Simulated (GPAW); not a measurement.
# Core-hole calculation of the Br K edge in MnBr2 (P-3m1)

How does the Br K edge of MnBr2 (P-3m1) move when the bonds are compressed or stretched?

Method: X-ray absorption from dipole matrix elements to empty bands, plane-wave PAW LDA, in GPAW 26.7.0.

The database entry behind the starting cell has ideal inner coordinates that were not refined, so it need not match the best structure at ambient conditions.

## Step 1: Set-up

The structure is trigonal, space group P-3m1 (No. 164). The conventional cell has a = 3.820 Å, b = 3.820 Å, c = 6.190 Å, α = 90.00°, β = 90.00°, γ = 120.00°. Br has 3 Mn at 2.69 Å nearest. Nearest to Mn lie 6 Br at 2.69 Å. Farther neighbours and most contacts between anions are not listed.

Coordinates:

```cif
data_structure
_symmetry_space_group_name_H-M 'P 1'
_symmetry_Int_Tables_number 1
_cell_length_a 3.8200
_cell_length_b 3.8200
_cell_length_c 6.1900
_cell_angle_alpha 90.000
_cell_angle_beta 90.000
_cell_angle_gamma 120.000
_cell_volume 78.23
loop_
_atom_site_label
_atom_site_type_symbol
_atom_site_fract_x
_atom_site_fract_y
_atom_site_fract_z
_atom_site_occupancy
Br1 Br 0.66667 0.33333 0.75000 1
Br2 Br 0.33333 0.66667 0.25000 1
Mn3 Mn 0.00000 0.00000 0.00000 1
```

## Step 2: The field without a hole

A plain self-consistent run shows whether there is a gap and which moments survive; both decide the set-up of the core-hole run.

scf.py reads:

```python
import numpy as np
from ase import Atoms
from ase.parallel import parprint, paropen
from gpaw import GPAW, PW, FermiDirac, Mixer, MixerDif, setup_paths
from gpaw.test import gen
setup_paths.insert(0, '.')
gen('Br', name='nch1s', xcname='LDA', corehole=(1, 0, 0), write_xml=True)
from gpaw.mpi import world
world.barrier()

atoms = Atoms('Br2Mn',
    cell=[[3.82, 0, 0],
     [-1.91, 3.30821704, 0],
     [0, 0, 6.19]],
    scaled_positions=[[0.66666667, 0.33333333, 0.75],
     [0.33333333, 0.66666667, 0.25],
     [0, 0, 0]],
    magmoms=[0.0, 0.0, 4.0],
    pbc=True)
atoms.calc = calc = GPAW(legacy_gpaw=True, mode=PW(430), xc='LDA', setups={0: 'nch1s'},
    kpts={'size': (6, 6, 4), 'gamma': True}, occupations=FermiDirac(0.05),
    charge=0, mixer=MixerDif(0.05, 8, 50), maxiter=150,
    convergence={'density': 0.0001}, txt='scf.txt')
energy = atoms.get_potential_energy() + calc.get_reference_energy()
ef = calc.get_fermi_level()
out = dict(energy=energy, fermi=ef, forces=atoms.get_forces().tolist(), magmoms=atoms.get_magnetic_moments().tolist())
parprint(f'all-electron energy {energy:.4f} eV, Fermi level {ef:.4f} eV')
ev = np.array([[calc.get_eigenvalues(k, s) for k in range(len(calc.get_ibz_k_points()))] for s in range(calc.get_number_of_spins())])
out['homo'], out['lumo'], out['counts'] = ev[ev < ef].max(), ev[ev > ef].min(), sorted(set((ev < ef).sum((0, 2)).tolist()))
out['filled'] = (ev[:, 0] < ef).sum(1).tolist()
import json
with paropen('out.json', 'w') as f:
    json.dump(out, f)
```

The run is started by

```bash
OMP_NUM_THREADS=1 mpirun -n 2 gpaw python scf.py
```

Numbers of over 12 decimals in the logs are rounded to 6 here.

The log of the run:

```text
Input parameters:
  convergence: {density: 0.0001}
  kpts: {gamma: True,
         size: (6, 6, 4)}
  maxiter: 150
  mixer: {backend: pulay,
          beta: 0.05,
          method: difference,
          nmaxold: 8,
          weight: 50}
  mode: {ecut: 430.0,
         name: pw}
  occupations: {fixmagmom: False,
                name: fermi-dirac,
                width: 0.05}
  setups: {0: nch1s}

Initialize ...

[... PAW data sets ...]

Reference energy: -173080.560743  # eV

Spin-polarized calculation.
Initial magnetic moment: 4.000000

[... convergence settings ...]
Symmetries present (total): 2
  [... symmetry matrices ...]

144 k-points: 6 x 6 x 4 Monkhorst-Pack grid + [1/12,1/12,1/8]
47 k-points in the irreducible part of the Brillouin zone
       k-points in crystal coordinates                weights
   0:     0.00000000    0.00000000    0.00000000          1/144
   1:     0.00000000    0.00000000    0.25000000          2/144
   2:     0.00000000    0.00000000    0.50000000          1/144
   3:     0.00000000    0.16666667   -0.25000000          2/144
   4:     0.00000000    0.16666667    0.00000000          2/144
   5:     0.00000000    0.16666667    0.25000000          2/144
   6:     0.00000000    0.16666667    0.50000000          2/144
   7:     0.00000000    0.33333333   -0.25000000          2/144
   8:     0.00000000    0.33333333    0.00000000          2/144
   9:     0.00000000    0.33333333    0.25000000          2/144
          ...
  46:     0.50000000    0.50000000    0.50000000          2/144

Wave functions: Plane wave expansion
  Cutoff energy: 430.000 eV
  Number of coefficients (min, max): 1564, 1629
  Pulay-stress correction: 0.000000 eV/Ang^3 (de/decut=0.000000)
  Using FFTW library
  Wavefunction extrapolation:
    Improved wavefunction reuse through dual PAW basis

Occupation numbers: Fermi-Dirac:
  width: 0.0500  # eV

Eigensolver
   Davidson(niter=2)

Densities:
  Coarse grid: 20*20*30 grid
  Fine grid: 40*40*60 grid
  Total Charge: 0.000000

Density mixing:
  Method: difference
  Backend: pulay
  Linear mixing parameter: 0.05
  old densities: 8
  Width of damping distribution: 1.1
  Damping of long wavelength oscillations: 50

[... Hamiltonian set-up ...]
Number of atoms: 3
Number of atomic orbitals: 21
Number of bands in calculation: 21
Number of valence electrons: 29
Bands to converge: occupied

... initialized

Initializing position-dependent things.

Density initialized from atomic densities
Creating initial wave functions:
  21 bands from LCAO basis set

             Br

         Br

       Mn

Atomic positions and initial magnetic moments

Positions:
   0 Br     1.910000    1.102739    4.642500    ( 0.0000,  0.0000,  0.0000)
   1 Br    -0.000000    2.205478    1.547500    ( 0.0000,  0.0000,  0.0000)
   2 Mn     0.000000    0.000000    0.000000    ( 0.0000,  0.0000,  4.0000)

Unit cell:
           periodic     x           y           z      points  spacing
  1. axis:    yes    3.820000    0.000000    0.000000    20     0.1654
  2. axis:    yes   -1.910000    3.308217    0.000000    20     0.1654
  3. axis:    yes    0.000000    0.000000    6.190000    30     0.2063

  Lengths:   3.820000   3.820000   6.190000
  Angles:   90.000000  90.000000 120.000000

Effective grid spacing dv^(1/3) = 0.1868

iter:   1   -16.501366                   +4.0018
iter:   2   -16.616355   -0.94  -1.49    +4.6999
iter:   3   -16.543578   -1.55  -1.50    +4.9708
iter:   4   -16.565436   -2.23  -1.68    +4.9630
iter:   5   -16.537143   -2.67  -1.87    +4.9921
iter:   6   -16.544672   -3.24  -2.12    +5.0119
iter:   7   -16.535327c  -3.29  -2.17    +5.0097
iter:   8   -16.546083c  -2.67  -2.74    +5.0031
iter:   9   -16.535632c  -2.66  -2.66    +5.0022
iter:  10   -16.534398c  -4.53  -3.16    +5.0007
iter:  11   -16.534221c  -4.23  -3.49    +4.9999
iter:  12   -16.534215c  -5.70  -3.72    +5.0000
iter:  13   -16.534177c  -5.45  -3.90    +5.0001
iter:  14   -16.534178c  -6.87  -4.30c   +5.0000
iter:  15   -16.534178c  -7.35  -4.32c   +5.0000
iter:  16   -16.534179c  -8.03c -4.86c   +5.0000

Converged after 16 iterations.

Dipole moment: (-0.000000, 0.000000, -0.000000) |e|*Ang

Total magnetic moment: (0.000000, 0.000000, 4.999989)
Local magnetic moments:
   0 Br ( 0.000000,  0.000000,  0.105943)
   1 Br ( 0.000000,  0.000000,  0.105943)
   2 Mn ( 0.000000,  0.000000,  4.278559)

Energy contributions relative to reference atoms: (reference = -173080.560743)

Kinetic:        +18.047807
Potential:      -15.685653
External:        +0.000000
XC:             -18.939180
Entropy (-ST):   -0.000002
Local:           +0.042849
SIC:             +0.000000
--------------------------
Free energy:    -16.534180
Extrapolated:   -16.534179

Spin contamination: 0.000241 electrons
Showing only first 2 kpts
                      Up                     Down
 Kpt  Band  Eigenvalues  Occupancy  Eigenvalues  Occupancy
  0    12      1.26546    1.00000      4.27711    0.00000
  0    13      1.26546    1.00000      4.27719    0.00000
  0    14      1.40166    1.00000      4.38416    0.00000
  0    15      2.70331    1.00000      5.35068    0.00000

  1    12      1.01403    1.00000      4.27212    0.00000
  1    13      1.19874    1.00000      4.27220    0.00000
  1    14      1.19874    1.00000      4.39236    0.00000
  1    15      2.77425    0.99999      5.41113    0.00000

Fermi level: 3.35153

Gap: 1.054 eV
Transition (v -> c):
  (s=0, k=2, n=16, [0.00, 0.00, 0.50]) -> (s=1, k=44, n=12, [0.50, 0.50, 0.00])
Direct/indirect transitions are different
Direct gap: 1.131 eV
Transition at: (s=0->1, k=44, n=16, [0.50, 0.50, 0.00])

Forces in eV/Ang:
  0 Br    0.00000   -0.00000    0.50868
  1 Br    0.00000    0.00000   -0.50868
  2 Mn    0.00000    0.00000    0.00000
Scalar-relativistic atomic LDA calculation for Br (Bromine, Z=35)
Core hole in 1s state (1s occupation: 2.0)
600 radial gridpoints.
|------------------------------------------------|
|------------------------------------------------|
[... the atom generator's iteration count ...]

Energy contributions:
-------------------------
Kinetic:    +2656.436810
XC:           -88.730960
Potential:  -5170.018878
-------------------------
Total:      -2602.313029

state      eigenvalue         ekin         rmax
-----------------------------------------------
1s^2.0 :  -488.260261   622.796606        0.028
2s^2.0 :   -63.564349   121.903013        0.160
2p^6.0 :   -56.150402   118.652045        0.127
3s^2.0 :    -8.711896    29.180009        0.485
3p^6.0 :    -6.365813    26.544782        0.481
3d^10.0:    -2.462203    21.474651        0.430
4s^2.0 :    -0.746223     4.366901        1.412
4p^5.0 :    -0.294109     2.803255        1.660
-----------------------------------------------
(units: Bohr and Hartree)

Generating PAW setup
Kinetic energy of the core from tauc = 2668.393520
Cutoffs:
rc(s)=2.100
rc(p)=2.100
rc(d)=2.100
rc(vbar)=1.890
rc(comp)=2.100
rc(nct)=2.100

Kinetic energy of the core states: 2633.686733
Charge: 0.0
Core electrons: 28.0
Valence electrons: 7.0
Pseudo-core charge: 0.342802
Shape function alpha=2.268
Pseudo-electron charge 7.950439
state    eigenvalue         norm
--------------------------------
4s(2) :    -0.746223     1.280310
*s    :     0.253777
4p(5) :    -0.294109     1.009404
*p    :     0.705891
*d    :     0.000000
--------------------------------

Diagonalizing with gridspacing h=0.050

state   all-electron     PAW
-------------------------------
4s:      -0.746223    -0.746605
4p:      -0.294109    -0.294500
*d:                    0.043415
*f:                    0.075014
-------------------------------
all-electron energy -173097.0949 eV, Fermi level 3.3515 eV
```

It took 24 s on 2 MPI ranks of Arm Neoverse V2, shared host; peak memory 0.25 GiB.

The mesh shows a gap of 1.05 eV, so the hole is first treated in a charged cell, without the excited electron.

Site moments (μB): 0.11, 0.11, 4.28.

## Step 3: Supercell without a hole, the energy reference

The photon energy needs a difference of total energies, so the cell and mesh of the coming hole run are first run without a hole.

Changes to scf.py since step 2:

```diff
@@ -10,13 +10,19 @@
 
-atoms = Atoms('Br2Mn',
-    cell=[[3.82, 0, 0],
-     [-1.91, 3.30821704, 0],
-     [0, 0, 6.19]],
-    scaled_positions=[[0.66666667, 0.33333333, 0.75],
-     [0.33333333, 0.66666667, 0.25],
-     [0, 0, 0]],
-    magmoms=[0.0, 0.0, 4.0],
+atoms = Atoms('Br6Mn3',
+    cell=[[-5.73, 3.30821704, 0],
+     [-5.73, -3.30821704, 0],
+     [3.82, 0, 6.19]],
+    scaled_positions=[[0.25, 0.91666667, 0.75],
+     [0.58333333, 0.25, 0.75],
+     [0.91666667, 0.58333333, 0.75],
+     [0.41666667, 0.75, 0.25],
+     [0.75, 0.08333333, 0.25],
+     [0.08333333, 0.41666667, 0.25],
+     [0, 0, 0],
+     [0.33333333, 0.33333333, 0],
+     [0.66666667, 0.66666667, 0]],
+    magmoms=[0.0, 0.0, 0.0, 0.0, 0.0, 0.0, 4.0, 4.0, 4.0],
     pbc=True)
 atoms.calc = calc = GPAW(legacy_gpaw=True, mode=PW(430), xc='LDA', setups={0: 'nch1s'},
-    kpts={'size': (6, 6, 4), 'gamma': True}, occupations=FermiDirac(0.05),
+    kpts={'size': (2, 2, 2), 'gamma': True}, occupations=FermiDirac(0.02),
     charge=0, mixer=MixerDif(0.05, 8, 50), maxiter=150,
```

The log of the run:

```text
Input parameters:
  convergence: {density: 0.0001}
  kpts: {gamma: True,
         size: (2, 2, 2)}
  maxiter: 150
  mixer: {backend: pulay,
          beta: 0.05,
          method: difference,
          nmaxold: 8,
          weight: 50}
  mode: {ecut: 430.0,
         name: pw}
  occupations: {fixmagmom: False,
                name: fermi-dirac,
                width: 0.02}
  setups: {0: nch1s}

Initialize ...

[...]
4s(2) :    -0.746223     1.280310
*s    :     0.253777
4p(5) :    -0.294109     1.009404
*p    :     0.705891
*d    :     0.000000
--------------------------------

Diagonalizing with gridspacing h=0.050

state   all-electron     PAW
-------------------------------
4s:      -0.746223    -0.746605
4p:      -0.294109    -0.294500
*d:                    0.043415
*f:                    0.075014
-------------------------------
all-electron energy -519291.2522 eV, Fermi level 3.3499 eV
[key lines of the parts left out:]
Converged after 16 iterations.
Dipole moment: (-0.000000, -0.000000, -0.000000) |e|*Ang
Free energy:    -49.569928
Fermi level: 3.34994
```

Run time: 49 s. Hardware: 2 MPI ranks; peak memory 0.4 GiB; 97 s of CPU time.

Reference energy: -519291.252 eV with the cores included.

(Continued in part 2 of 3.)

[Banner, clock and machine lines of the logs are left out without a mark of their own.]

[Logs are printed without paths, hosts, clocks, repeated set-up lines and the standing remarks that a program may print on its own settings, such as how far it seeks lower states.]

[Hosts, paths, dates, database ids (printed as entryN), source tags and the programs' standing remarks are cut or masked in the printed files.]

[Lists of maxima count a maximum above −3 eV only where it reaches 4 % of the highest in the window and stands out from its surroundings by 2 % of it (1.5 % where it reaches 55 %); shoulders and weaker maxima are passed over, and of the rest the first, up to two pre-edge ones and the few strongest are named.]
